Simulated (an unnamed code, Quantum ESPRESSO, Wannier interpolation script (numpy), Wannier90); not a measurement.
## 2H MoTe2 monolayer: topological class of the filled bands

Aim: the topological invariants of the filled bands of 2H MoTe2 monolayer with spin–orbit coupling.

Main program and level: unnamed code; PBE, plane waves, spinors with spin–orbit coupling.

## Step 1: The starting structure

The cell holds 3 atoms: 1 Mo and 2 Te. Cell: a = 3.720 Å, b = 3.720 Å, c = 16.780 Å, α = 90.0°, β = 90.0°, γ = 120.0°. own sheet built from covalent radii, 13 A of vacuum; start for a relaxation. Vacuum lies along c.

 

## Step 2: Coarse relaxation

The built sheet is only a guess, so atoms and in-plane cell are relaxed first, cheaply: no spin–orbit coupling and a coarse mesh. The height of the cell is held.

Input file input.yaml:

```yaml
crystal:
  lattice:
    - [3.72008, 0.0, 0.0]
    - [-1.86004, 3.221684, 0.0]
    - [0.0, 0.0, 16.78]
  atoms:
    - { symbol: Mo, position: [0.0, 0.0, 0.5] }
    - { symbol: Te, position: [0.33333333, 0.66666667, 0.61269172] }
    - { symbol: Te, position: [0.33333333, 0.66666667, 0.38730828] }
kpoints:
  mp_grid: { grid: [5, 5, 1] }
scf:
  occupations: { method: fermi_dirac, width: 0.05 }
  max_iter: 100
hamiltonian:
  xc: pbe
relax:
  adjacent_minimum: "off"
  f_tol: 0.05
  max_steps: 40
  cell: { fix: [c, alpha, beta] }
```

On the command line:

```
$ dft run input.yaml --threads 4 --pin off --max-ram 10240MiB --backend cpu --events-out ev --progress --plain --runs-dir out
```

Numbers of over 12 decimals in the logs are rounded to 6 here.

The log of the run:

```text
Engine: dft, x86_64-unknown-linux-gnu
Pseudopotentials: kind: paw
Pseudopotential: Mo, paw, valence charge 14, recommended cutoff 420 eV (normal), Mo.paw
Pseudopotential: Te, paw, valence charge 16, recommended cutoff 420 eV (normal), Te.paw
Functional definition: PBE
  parameter kappa = 0.804
  parameter beta = 0.066725
  exchange = pbe_x(kappa = kappa, mu = beta*pi^2/3)
[...]
F+E_penalty+E_count = -18916.72429809 eV   max|allowed force component| = 3.615e-3 eV/Å   (the final SCF, on the basis selected at the relaxed cell)
  cell:  # Å, volume = 183.9133 Å³
    - [3.557503, 0.0, 0.0]
    - [-1.778752, 3.080888, 0.0]
    - [0.0, 0.0, 16.78]
  atoms:
    - { symbol: Mo, position: [3.700743442989876e-17, 3.2895496857430804e-17, 0.5] }
    - { symbol: Te, position: [0.333333, 0.666667, 0.607658] }
    - { symbol: Te, position: [0.333333, 0.666667, 0.392342] }
[key lines of the parts left out:]
SCF converged after 7 iterations
Free energy (F): -18916.724298 eV
Fermi energy:    2.676072 eV
P = ⅓ Tr σ = 0.0086 GPa (0.086 kbar)
```

Run time: 4.7 s. Hardware: 4 threads of Intel Xeon Platinum 8488C (Sapphire Rapids), shared host; peak memory 0.53 GiB.

Relaxation path:

| step | energy less that of the first step (eV) | largest force component (eV/Å) | pressure (GPa) | volume (Å³) |
| --- | --- | --- | --- | --- |
| 1 | 0.0000 | 1.5094 | -4.00 | 201.11 |
| 2 | -0.2289 | 1.1590 | 0.96 | 193.35 |
| 3 | -0.3560 | 0.1784 | -0.09 | 181.80 |
| 4 | -0.3607 | 0.0261 | -0.06 | 184.08 |
| 5 | -0.3607 | 0.0033 | 0.01 | 183.91 |
| 6* | -0.3595 | 0.0036 | 0.01 | 183.91 |

Relaxation steps marked * repeat the geometry before them on a plane-wave basis chosen anew for their cell, so energy and pressure can jump there.

Forces are held to the 12 operations that the run works with; a distortion that breaks them can't arise in this run.

| cell as run | before | after | change |
| --- | --- | --- | --- |
| a (Å) | 3.720 | 3.558 | -4.4 % |
| b (Å) | 3.720 | 3.558 | -4.4 % |

The atoms that moved most (Å, along periodic axes as changes of fractional coordinates times the final cell, across vacuum about the mean position):

| atom | dx | dy | dz | length |
| --- | --- | --- | --- | --- |
| Te3 | 0.000 | 0.000 | 0.084 | 0.084 |
| Te2 | 0.000 | 0.000 | -0.084 | 0.084 |

The relaxed structure:

```xyz
3
Lattice="3.5575 0.0000 0.0000 -1.7788 3.0809 0.0000 0.0000 0.0000 16.7800" Properties=species:S:1:pos:R:3
Mo    0.0000    0.0000    8.3900
Te    0.0000    2.0539   10.1965
Te    0.0000    2.0539    6.5835
```

## Step 3: Relaxation

A finer mesh and a tighter force limit carry the relaxation on; a new start also renews the basis for the changed cell.

Input file input.yaml:

```yaml
crystal:
  lattice:
    - [3.557503031, 0.0, 0.0]
    - [-1.7787515155, 3.0808879989, 0.0]
    - [0.0, 0.0, 16.78]
  atoms:
    - { symbol: Mo, position: [0.0, 0.0, 0.5] }
    - { symbol: Te, position: [0.3333333333, 0.6666666667, 0.6076575196] }
    - { symbol: Te, position: [0.3333333333, 0.6666666667, 0.3923424804] }
kpoints:
  mp_grid: { grid: [8, 8, 1] }
scf:
  occupations: { method: fermi_dirac, width: 0.05 }
  max_iter: 100
hamiltonian:
  xc: pbe
relax:
  adjacent_minimum: "off"
  f_tol: 0.01
  max_steps: 60
  cell: { fix: [c, alpha, beta] }
```

The log of the run:

```text
[...]
Crystal: 3 atoms, lattice volume = 183.913 Å³
Basis set: ecut = 420 eV, 3543 PW (Γ), exchange–correlation on 48×48×240 points (8 copies of the dense FFT grid, shifted against one another)
Bands: 28, of which v1, the nominal top of the filled ones, is band 23 counted from 1 (22 counted from 0)
Symmetry: 12 space group operations
[...]
k-points: 10 of 64 (time reversal used)
[...]
P = ⅓ Tr σ = -0.0165 GPa (-0.165 kbar)
--- Relaxed structure (1 steps of the walk, 1 accepted, 1 SCFs on fresh bases) ---
[...]
cell:  # Å, volume = 183.9133 Å³
    - [3.557503, 0.0, 0.0]
    - [-1.778752, 3.080888, 0.0]
    - [0.0, 0.0, 16.78]
  atoms:
    - { symbol: Mo, position: [0.0, -2.8783559898885975e-17, 0.5] }
    - { symbol: Te, position: [0.333333, 0.666667, 0.6076575196] }
    - { symbol: Te, position: [0.333333, 0.666667, 0.392342] }
[key lines of the parts left out:]
SCF converged after 6 iterations
Free energy (F): -18916.729169 eV
Fermi energy:    2.678387 eV
```

Run time: 1.8 s. Hardware: 4 threads; peak memory 0.53 GiB; 6 s of CPU time.

Little changed from the start: no atom moved by 0.005 Å and no cell edge by 0.1 %.

The relaxations use PAW potentials, the runs below norm-conserving ones.

## Step 4: SCF on spinors, the unnamed code

Spin–orbit coupling can change the order of the bands, so the run uses two-component states.

Input file input.yaml:

```yaml
crystal:
  lattice:
    - [3.557503031, 0.0, 0.0]
    - [-1.7787515155, 3.0808879989, 0.0]
    - [0.0, 0.0, 16.78]
  atoms:
    - { symbol: Mo, position: [0.0, 0.0, 0.5] }
    - { symbol: Te, position: [0.3333333333, 0.6666666667, 0.6076575196] }
    - { symbol: Te, position: [0.3333333333, 0.6666666667, 0.3923424804] }
kpoints:
  mp_grid: { grid: [7, 7, 1] }
  band_path:
    path:
      - [0.0, 0.0, 0.0]
      - [0.5, 0.0, 0.0]
      - [0.3333333333, 0.3333333333, 0.0]
      - [0.0, 0.0, 0.0]
    npoints: 15
scf:
  occupations: { method: fermi_dirac, width: 0.05 }
  n_extra_bands: 12
  max_iter: 120
hamiltonian:
  xc: pbe
  pseudopotentials: { kind: nc_fr }
magnetization:
  noncollinear: true
  spin_orbit: true
basis:
  ecutwfc: 870.0
output:
  write_bands: true
  eigenvalues: true
checkpoint:
  write: ck
```

The log of the run:

```text
Warning: basis.ecutwfc = 870 eV is below the records' recommended 1088.45545 eV, and the density's cutoff is lower with it unless basis.ecutrho_ratio is high enough to keep the records' density cutoff: compare with a run at a higher cutoff
[...]
k-point 0: bands = [... 42 lower, 1.5012, 1.5012, 1.8570, 1.8570, 4.9546, 4.9546, 5.2610, 5.2610, ... 8 higher]
  k-point 1: bands = [... 42 lower, 1.4935, 1.4935, 1.8047, 1.8047, 4.3649, 4.3649, 4.4724, 4.4724, ... 8 higher]
  k-point 2: bands = [... 42 lower, 1.3609, 1.3609, 1.4814, 1.4814, 3.7089, 3.7089, 4.1829, 4.1829, ... 8 higher]
  k-point 7: bands = [... 42 lower, 0.6531, 0.6737, 2.0220, 2.2176, 3.4929, 3.5083, 4.1999, 4.2713, ... 8 higher]
[key lines of the parts left out:]
SCF converged after 8 iterations
Magnetization: |M| = 0.0000 μB,  M = (+0.0000, +0.0000, +0.0000) μB
Free energy (F): -7612.677975 eV
Fermi energy:    2.840553 eV
```

The job ended after 45 s (4 threads; peak memory 2.4 GiB).

This step gave:

```
Fermi energy                      : 2.841 eV
gap, the smaller of mesh and path : 0.938 eV
```

The run, held to time reversal, converged; its Fermi energy lies at 2.84 eV on this program's zero.

The cutoff lies under the one recommended for these potentials, to save time; total energies need not be converged at it.

## Step 5: Topological invariants

The run restarts from the converged density, follows the filled states over planes of the zone, and reads parities where the symmetry of the state allows it.

input.yaml, the sections that differ from step 4:

```yaml
kpoints:
  mp_grid: { grid: [7, 7, 1] }
checkpoint:
  read: ck
output:
  topological_invariants: true
# crystal, scf, hamiltonian, magnetization, basis: as in step 4
```

The log of the run:

```text
[...]
Crystal: 3 atoms, lattice volume = 183.913 Å³
Basis set: ecut = 870 eV, 10755 PW (Γ)
Bands: 58, of which v1, the nominal top of the filled ones, is band 46 counted from 1 (45 counted from 0)
Symmetry: 12 space group operations + 12 with time reversal
[...]
k-points: 8 of 49 (time reversal used)
[...]
--- Topological invariants of the lowest 46 bands, as many as the electrons (of this functional, at the state reached) ---
  two sampled axes: the sheet's index is ν = 0
  bands 46 and 47 are separated throughout the plane, as estimated from the states at the SCF's k-points
  smallest direct gap kept (no minimum is searched for): 0.9386 eV, known to 1.3e-3 eV, at k = (0.3319, 0.3319, 0.0000) in reciprocal vectors
  plane       ν
  k3 = 0      0
[key lines of the parts left out:]
Converged-ψ floor refinement (derivative, response, wavefunction or occupation consumer): ⟨swp⟩=9.0  Hψ=3785  notcnv=0
SCF converged after 3 iterations
Magnetization: |M| = 0.0000 μB,  M = (+0.0000, +0.0000, +0.0000) μB
Free energy (F): -7612.677975 eV
Fermi energy:    2.840691 eV
```

The job ended after 39 s (4 threads; peak memory 2.1 GiB; 2.4 min of CPU time).

Planes of the zone:

| normal | place | result |
| --- | --- | --- |
| b3 | centre | ν = 0 |

The Z₂ index is 0: no edge states are protected by time reversal.

## Step 6: What came out

```json
{
 "direct gap between filled and empty bands": "open",
 "Z₂ index of the sheet": "0"
}
```

**Reading.** The Z₂ index is 0: no edge states are protected by time reversal.

[Logs and program files are shortened in this print: banners, set-up blocks, solver, clock and traceback lines can be left out without a mark of their own.]

[Logs are printed without paths, hosts, clocks, repeated set-up lines and the standing remarks that a program may print on its own settings, such as how far it seeks lower states.]

[Hosts, paths, dates, database ids (printed as entryN), source tags and the programs' standing remarks are cut or masked in the printed files.]

[Where a cell is said to come from a database of computed structures, the database is the Materials Project.]

[Lattice constants of own cells that a recipe calls measured were typed without a cited source.]

[This study's Quantum ESPRESSO runs used version 7.5.]
